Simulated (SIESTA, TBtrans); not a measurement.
# 17 atomic layers of AlAs(001), As-terminated, between Pd(100) leads (relaxed at zero bias, lead layers held): electron transport

A study of how the conductance of 17 atomic layers of AlAs(001), As-terminated, between Pd(100) leads (relaxed at zero bias, lead layers held) changes with the level of theory. The current runs along the third cell vector; the first and last atoms are layers of the leads.

Main program and level: SIESTA 5.4.2 and TBtrans 5.4.2; PBE, numerical atomic orbitals (DZP), PseudoDojo norm-conserving files converted to PSML; other levels are named step by step, in the first sound run; inputs show where later runs differ.

In doubt: a PseudoDojo file used here is known to give poor structures and forces, which bears on pressures, cells, forces and phonons.

**1. The starting structure**

The cell holds 43 atoms: 26 Pd, 9 As and 8 Al. Cell: a = 3.940 Å, b = 3.940 Å, c = 50.704 Å, α = 90.0°, β = 90.0°, γ = 90.0°. Regions: left electrode layer, 8 atoms (8 Pd); scattering region, 27 atoms (10 Pd, 9 As and 8 Al); right electrode layer, 8 atoms (8 Pd). The structure's axis is c.

**2. Relaxation with the leads held**

The cell was put together by a script, and a conductance hangs on how the channel binds, so the channel relaxes first, in a cell of fixed length. The input lists the atoms that are held; the electrode layers are among them, since they must match the electrode run.

Input file RELAX.fdf:

```
SystemLabel RELAX
NumberOfAtoms 43
NumberOfSpecies 3
%block ChemicalSpeciesLabel
  1 46 Pd
  2 33 As
  3 13 Al
%endblock ChemicalSpeciesLabel
LatticeConstant 1.0 Ang
%block LatticeVectors
  3.940000 0.000000 0.000000
  0.000000 3.940000 0.000000
  0.000000 0.000000 50.703540
%endblock LatticeVectors
AtomicCoordinatesFormat Ang
%block AtomicCoordinatesAndAtomicSpecies
  0.000000 0.000000 0.985000 1
  1.970000 1.970000 0.985000 1
  1.970000 0.000000 2.955000 1
  0.000000 1.970000 2.955000 1
  0.000000 0.000000 4.925000 1
  1.970000 1.970000 4.925000 1
  1.970000 0.000000 6.895000 1
  0.000000 1.970000 6.895000 1
  0.000000 0.000000 8.865000 1
  1.970000 1.970000 8.865000 1
  1.970000 0.000000 10.835000 1
  0.000000 1.970000 10.835000 1
  0.000000 0.000000 12.622372 2
  1.970000 0.000000 14.090422 3
  1.970000 1.970000 15.558472 2
  0.000000 1.970000 17.026521 3
  0.000000 0.000000 18.494571 2
  1.970000 0.000000 19.962621 3
  1.970000 1.970000 21.430670 2
  0.000000 1.970000 22.898720 3
  0.000000 0.000000 24.366770 2
  1.970000 0.000000 25.834819 3
  1.970000 1.970000 27.302869 2
  0.000000 1.970000 28.770919 3
  0.000000 0.000000 30.238968 2
  1.970000 0.000000 31.707018 3
  1.970000 1.970000 33.175068 2
  0.000000 1.970000 34.643118 3
  0.000000 0.000000 36.111167 2
  1.970000 0.000000 37.898540 1
  0.000000 1.970000 37.898540 1
  0.000000 0.000000 39.868540 1
  1.970000 1.970000 39.868540 1
  1.970000 0.000000 41.838540 1
  0.000000 1.970000 41.838540 1
  0.000000 0.000000 43.808540 1
  1.970000 1.970000 43.808540 1
  1.970000 0.000000 45.778540 1
  0.000000 1.970000 45.778540 1
  0.000000 0.000000 47.748540 1
  1.970000 1.970000 47.748540 1
  1.970000 0.000000 49.718540 1
  0.000000 1.970000 49.718540 1
%endblock AtomicCoordinatesAndAtomicSpecies
XC.Functional GGA
XC.Authors PBE
PAO.BasisSize DZP
PAO.EnergyShift 0.01 Ry
PAO.SplitNorm 0.15
Mesh.Cutoff 200 Ry
ElectronicTemperature 1200 K
Spin non-polarized
MaxSCFIterations 70
SCF.MustConverge true
SCF.DM.Tolerance 0.001
SCF.H.Tolerance 0.01 eV
SCF.Mixer.Method Pulay
SCF.Mixer.Weight 0.06
SCF.Mixer.History 8
WriteMullikenPop 1
%block kgrid.MonkhorstPack
  4 0 0 0.0
  0 4 0 0.0
  0 0 1 0.0
%endblock kgrid.MonkhorstPack
Diag.ParallelOverK true
MD.TypeOfRun Broyden
MD.Steps 14
MD.MaxForceTol 0.1 eV/Ang
MD.MaxDispl 0.15 Ang
Geometry.Must.Converge false
WriteForces true
WriteMDXmol true
%block Geometry.Constraints
  atom [1 -- 8]
  atom [36 -- 43]
%endblock Geometry.Constraints
```

Run with:

```bash
$ OMP_NUM_THREADS=1 mpirun -n 4 siesta RELAX.fdf > relax.out
```

The log of the run:

```text
[set-up: chosen lines alone; mixer, timer, moment and ruler lines and repeats of a warning are left out throughout]
                           *  WELCOME TO SIESTA  *
reinit: Reading from file RELAX.fdf
reinit: System Label: RELAX
Semicore shell(s) with  8 electrons included in the valence for Pd
Semicore shell(s) with 10 electrons included in the valence for As
%block PAO.Basis                 # Define Basis set
# WARNING: This information might be incomplete!
Pd                    5                    # Species label, number of l-shells
 n=4   0   1                         # n, l, Nzeta
   2.568
   1.000
 n=5   0   2                         # n, l, Nzeta
   7.504      5.540
   1.000      1.000
 n=4   1   1                         # n, l, Nzeta
   2.914
   1.000
 n=5   1   1                         # n, l, Nzeta
   7.504
   1.000
 n=4   2   2                         # n, l, Nzeta
   4.908      3.224
   1.000      1.000
As                    4                    # Species label, number of l-shells
 n=4   0   2                         # n, l, Nzeta
   4.878      3.442
   1.000      1.000
 n=4   1   2                         # n, l, Nzeta
   6.330      4.543
   1.000      1.000
 n=3   2   1                         # n, l, Nzeta
   2.547
   1.000
 n=4   2   1                         # n, l, Nzeta
   6.330
   1.000
Al                    2                    # Species label, number of l-shells
 n=3   0   2                         # n, l, Nzeta
   6.130      4.449
   1.000      1.000
 n=3   1   2 P   1                   # n, l, Nzeta, Polarization, NzetaPol
   7.969      5.883
   1.000      1.000
%endblock PAO.Basis
siesta: System type = bulk
initatomlists: Number of atoms, orbitals, and projectors:     43   760   774
redata: Spin configuration                          = none
redata: Mesh Cutoff                                 =   200.0000 Ry
redata: Max. number of SCF Iter                     =       70
Total number of electrons:   627.000000
siesta: k-grid: Number of k-points = 11
  [ 1 -- 8 ]
  [ 36 -- 43 ]
                        Begin Broyden opt. move =      0
Attempting to read DM from file... Failed...
InitMesh: MESH = 36 x 36 x 432 = 559872
InitMesh: Mesh cutoff (required, used) =   200.000   200.629 Ry
[...]
iscf     Eharris(eV)        E_KS(eV)     FreeEng(eV)     dDmax    Ef(eV) dHmax(eV)
   scf:    1  -122009.149601  -122242.008193  -122243.605305  1.333918 -4.759641 59.446240
   scf:    2   -52755.772968   -99806.620184   -99808.033683  0.731459 -2.757333**********
   scf:    3  -121487.838945  -122242.815512  -122244.449234  0.732290 -4.651238 39.443275
   scf:    4  -122044.773158  -122241.720185  -122243.375016  0.149657 -4.727224 59.588703
   scf:    5  -122241.927811  -122291.975060  -122293.644081  0.070704 -4.724468 29.748528
   scf:    6  -122260.515422  -122285.341769  -122287.008807  0.021062 -4.724964 38.440655
   scf:    7  -122306.677568  -122302.947873  -122304.610543  0.035976 -4.733462 12.448819
   scf:    8  -122306.535373  -122305.072786  -122306.733196  0.027260 -4.743439  8.877985
   scf:    9  -122304.905830  -122305.377558  -122307.034092  0.013695 -4.748969  8.148253
   scf:   10  -122308.218137  -122307.163715  -122308.802099  0.042362 -4.777552  4.545039
   scf:   11  -122307.537256  -122307.535395  -122309.157107  0.041274 -4.803662  1.399246
   scf:   12  -122307.081181  -122307.383238  -122308.993705  0.022017 -4.803881  1.814900
[... 82 or more further cycles, with the geometry moves between them ...]
   scf:    2   -82076.974193  -108913.798976  -108914.694822  0.523070 -4.467826874.298096
   scf:    3  -122076.117444  -122301.084449  -122302.659652  0.525198 -4.659241 20.866159
   scf:    4  -122291.264456  -122304.930538  -122306.513543  0.030327 -4.628999 14.848222
   scf:    5  -122306.904363  -122306.650950  -122308.232992  0.008961 -4.633743  9.646272
   scf:    6  -122306.603214  -122307.579929  -122309.159679  0.008785 -4.644346  4.690140
   scf:    7  -122308.041120  -122307.866748  -122309.446242  0.001963 -4.649651  2.033501
   scf:    8  -122307.906623  -122307.893239  -122309.473371  0.001182 -4.650831  1.802408
   scf:    9  -122307.951137  -122307.926919  -122309.506517  0.000821 -4.655026  1.170496
   scf:   10  -122307.956911  -122307.946205  -122309.525875  0.000593 -4.657458  0.435534
   scf:   11  -122307.949373  -122307.949693  -122309.529592  0.000416 -4.659290  0.070656
   scf:   12  -122307.949710  -122307.949737  -122309.529693  0.000209 -4.659728  0.021401
   scf:   13  -122307.949505  -122307.949624  -122309.529714  0.000143 -4.659748  0.008972
SCF Convergence by DM+H criterion
max |DM_out - DM_in|         :     0.0001433808
max |H_out - H_in|      (eV) :     0.0089715229
SCF cycle converged after 13 iterations
[...]
siesta: E_KS(eV) =          -122307.9496
[...]
Max    0.076252    constrained
[...]
outcoor: Relaxed atomic coordinates (Ang):
[...]
siesta: Final energy (eV):
siesta:  Band Struct. =  -19280.241032
siesta:       Kinetic =   50992.848840
siesta:       Hartree =  612296.817876
siesta:         Edftu =       0.000000
siesta:       Eso     =       0.000000
siesta:    Ext. field =       0.000000
siesta:         Exch. =  -19843.557345
siesta:         Corr. =   -1176.723269
siesta:     Bulk bias =       0.000000
siesta:   Exch.-corr. =  -21020.280614
siesta:  Ion-electron =-1278324.405157
siesta:       Ion-ion =  513747.069431
siesta:       Ekinion =       0.000000
siesta: D3 dispersion =       0.000000
siesta:         Total = -122307.949624
siesta:         Fermi =      -4.659748
[...]
WARNING: BASIS_ENTHALPY and BASIS_HARRIS_ENTHALPY files are deprecated. They will be removed in future releases.
[...]
Job completed
Job completed
```

Wall time 10 min (4 MPI ranks of Arm Neoverse V2, shared host); peak memory 1.6 GiB.

Relaxation path:

```csv
step,energy less that of the first step (eV)
1,0.0000
2,-0.1067
3,-0.2851
4,-0.2966
```

The atoms that moved most (Å):

```csv
atom,dx,dy,dz,length
Pd12,0.000,0.000,0.110,0.110
Pd30,0.000,0.000,-0.110,0.110
As13,0.000,0.000,-0.099,0.099
As29,0.000,0.000,0.095,0.095
Pd9,0.000,0.000,0.037,0.037
Pd32,0.000,0.000,-0.035,0.035
Al14,0.000,0.000,-0.018,0.018
Al28,0.000,0.000,0.017,0.017
```

Numbers from this step:

```yaml
free_energy: -122309.5297 eV
fermi_energy: -4.660 eV
orbitals: 760
largest_force_component_on_a_free_atom: 0.07625 eV/Å
geometry_steps: 5
```

The path lists 4 of the run's 5 geometries; the energy of the last one is missing from the table. From the first geometry to the last the energy changes by -0.304 eV.

**3. One principal layer of the lead**

This step: PBE, numerical atomic orbitals (DZP), PseudoDojo norm-conserving files converted to PSML; periodic bulk run (SIESTA 5.4.2).

System of this step: principal layer of the lead. The cell holds 8 atoms: 8 Pd. Its edges and angles: a = 3.940 Å, b = 3.940 Å, c = 7.880 Å, α = 90.0°, β = 90.0°, γ = 90.0°. The structure's axis is c.

First the electrode alone: a periodic run of one principal layer, saved for the self-energies. Its Fermi level is the reference for all that follows.

Input file ELEC.fdf:

```
SystemLabel ELEC
NumberOfAtoms 8
NumberOfSpecies 3
%block ChemicalSpeciesLabel
  1 46 Pd
  2 33 As
  3 13 Al
%endblock ChemicalSpeciesLabel
LatticeConstant 1.0 Ang
%block LatticeVectors
  3.940000 0.000000 0.000000
  0.000000 3.940000 0.000000
  0.000000 0.000000 7.880000
%endblock LatticeVectors
AtomicCoordinatesFormat Ang
%block AtomicCoordinatesAndAtomicSpecies
  0.000000 0.000000 0.985000 1
  1.970000 1.970000 0.985000 1
  1.970000 0.000000 2.955000 1
  0.000000 1.970000 2.955000 1
  0.000000 0.000000 4.925000 1
  1.970000 1.970000 4.925000 1
  1.970000 0.000000 6.895000 1
  0.000000 1.970000 6.895000 1
%endblock AtomicCoordinatesAndAtomicSpecies
XC.Functional GGA
XC.Authors PBE
PAO.BasisSize DZP
PAO.EnergyShift 0.01 Ry
PAO.SplitNorm 0.15
Mesh.Cutoff 300 Ry
ElectronicTemperature 300 K
Spin non-polarized
MaxSCFIterations 200
SCF.MustConverge true
SCF.DM.Tolerance 0.0001
SCF.H.Tolerance 0.001 eV
SCF.Mixer.Method Pulay
SCF.Mixer.Weight 0.05
SCF.Mixer.History 10
WriteMullikenPop 1
%block kgrid.MonkhorstPack
  8 0 0 0.0
  0 8 0 0.0
  0 0 12 0.0
%endblock kgrid.MonkhorstPack
Diag.ParallelOverK true
TS.HS.Save true
TS.DE.Save true
```

Run with:

```bash
$ OMP_NUM_THREADS=1 mpirun -n 4 siesta ELEC.fdf > periodic.lead.out
```

The log of the run:

```text
[set-up: chosen lines alone; mixer, timer, moment and ruler lines and repeats of a warning are left out throughout]
                           *  WELCOME TO SIESTA  *
reinit: Reading from file ELEC.fdf
reinit: System Label: ELEC
Semicore shell(s) with  8 electrons included in the valence for Pd
Semicore shell(s) with 10 electrons included in the valence for As
%block PAO.Basis                 # Define Basis set
# WARNING: This information might be incomplete!
Pd                    5                    # Species label, number of l-shells
 n=4   0   1                         # n, l, Nzeta
   2.568
   1.000
 n=5   0   2                         # n, l, Nzeta
   7.504      5.540
   1.000      1.000
 n=4   1   1                         # n, l, Nzeta
   2.914
   1.000
 n=5   1   1                         # n, l, Nzeta
   7.504
   1.000
 n=4   2   2                         # n, l, Nzeta
   4.908      3.224
   1.000      1.000
As                    4                    # Species label, number of l-shells
 n=4   0   2                         # n, l, Nzeta
   4.878      3.442
   1.000      1.000
 n=4   1   2                         # n, l, Nzeta
   6.330      4.543
   1.000      1.000
 n=3   2   1                         # n, l, Nzeta
   2.547
   1.000
 n=4   2   1                         # n, l, Nzeta
   6.330
   1.000
Al                    2                    # Species label, number of l-shells
 n=3   0   2                         # n, l, Nzeta
   6.130      4.449
   1.000      1.000
 n=3   1   2 P   1                   # n, l, Nzeta, Polarization, NzetaPol
   7.969      5.883
   1.000      1.000
%endblock PAO.Basis
siesta: System type = bulk
initatomlists: Number of atoms, orbitals, and projectors:      8   152   144
redata: Spin configuration                          = none
redata: Mesh Cutoff                                 =   300.0000 Ry
redata: Max. number of SCF Iter                     =      200
Total number of electrons:   144.000000
siesta: k-grid: Number of k-points = 424
Attempting to read DM from file... Failed...
InitMesh: MESH = 48 x 48 x 90 = 207360
InitMesh: Mesh cutoff (required, used) =   300.000   360.524 Ry
[...]
iscf     Eharris(eV)        E_KS(eV)     FreeEng(eV)     dDmax    Ef(eV) dHmax(eV)
   scf:    1   -29450.066745   -29485.292289   -29485.331885  0.466571 -4.824968  2.659064
   scf:    2   -29486.029108   -29485.668582   -29485.708199  0.018758 -4.911695  2.321378
   scf:    3   -29487.309479   -29486.851105   -29486.894308  0.125806 -5.512921  0.027051
   scf:    4   -29486.844147   -29486.848242   -29486.892102  0.005801 -5.543916  0.088212
   scf:    5   -29486.850481   -29486.850116   -29486.894755  0.006351 -5.534620  0.002425
   scf:    6   -29486.848281   -29486.849373   -29486.894194  0.002843 -5.549142  0.050518
   scf:    7   -29486.850560   -29486.850156   -29486.894755  0.002949 -5.534422  0.003205
   scf:    8   -29486.850127   -29486.850142   -29486.894756  0.000171 -5.535401  0.000379
mix: Pulay -- inversion failed, > SVD [rank/size] 4 / 7
   scf:    9   -29486.850152   -29486.850147   -29486.894757  0.000037 -5.535517  0.000171
SCF Convergence by DM+H criterion
max |DM_out - DM_in|         :     0.0000367670
max |H_out - H_in|      (eV) :     0.0001705809
SCF cycle converged after 9 iterations
[...]
siesta: E_KS(eV) =           -29486.8501
[...]
Max    0.006461    constrained
[...]
siesta: Final energy (eV):
siesta:  Band Struct. =   -4726.571936
siesta:       Kinetic =    9874.526635
siesta:       Hartree =    5747.681278
siesta:         Edftu =       0.000000
siesta:       Eso     =       0.000000
siesta:    Ext. field =       0.000000
siesta:         Exch. =   -4340.853594
siesta:         Corr. =    -261.008606
siesta:     Bulk bias =       0.000000
siesta:   Exch.-corr. =   -4601.862201
siesta:  Ion-electron =  -22291.705460
siesta:       Ion-ion =  -18215.490399
siesta:       Ekinion =       0.000000
siesta: D3 dispersion =       0.000000
siesta:         Total =  -29486.850147
siesta:         Fermi =      -5.535517
[...]
WARNING: BASIS_ENTHALPY and BASIS_HARRIS_ENTHALPY files are deprecated. They will be removed in future releases.
[...]
Mulliken Atomic Populations:
Atom #   charge [q] valence [e]  Species
     1     0.000000   18.000000  Pd
     2     0.000000   18.000000  Pd
     3     0.000000   18.000000  Pd
     4     0.000000   18.000000  Pd
     5    -0.000000   18.000000  Pd
     6    -0.000000   18.000000  Pd
     7    -0.000000   18.000000  Pd
     8    -0.000000   18.000000  Pd
--------------------
 Total    -0.000000
[...]
Job completed
Job completed
```

The job ended after 25 s (4 MPI ranks; peak memory 0.89 GiB).

This step gave:

```
free energy                                    : -29486.8948 eV
Fermi energy                                   : -5.536 eV
orbitals                                       : 152
largest coupling past the next principal layer : 0 eV
```

SIESTA lists orbital radii in bohr. The longest on the lead's atoms, 7.50 bohr, is 3.97 Å, so two such orbitals overlap up to 7.94 Å; the nearest atoms of layers two apart are 10.05 Å apart. The projectors of the pseudopotentials let the Hamiltonian reach a little farther than the overlap.

A principal layer may touch only the next one. The stored Hamiltonian has no element past the next layer.

(Part 1 of 3 ends here.)

[Logs are printed without paths, hosts, clocks, repeated set-up lines and the standing remarks that a program may print on its own settings, such as how far it seeks lower states.]

[Hosts, paths, dates, database ids (printed as entryN), source tags and the programs' standing remarks are cut or masked in the printed files.]

[The hand estimate by Mott's formula is printed only where it lies within 25 % of the full integral.]
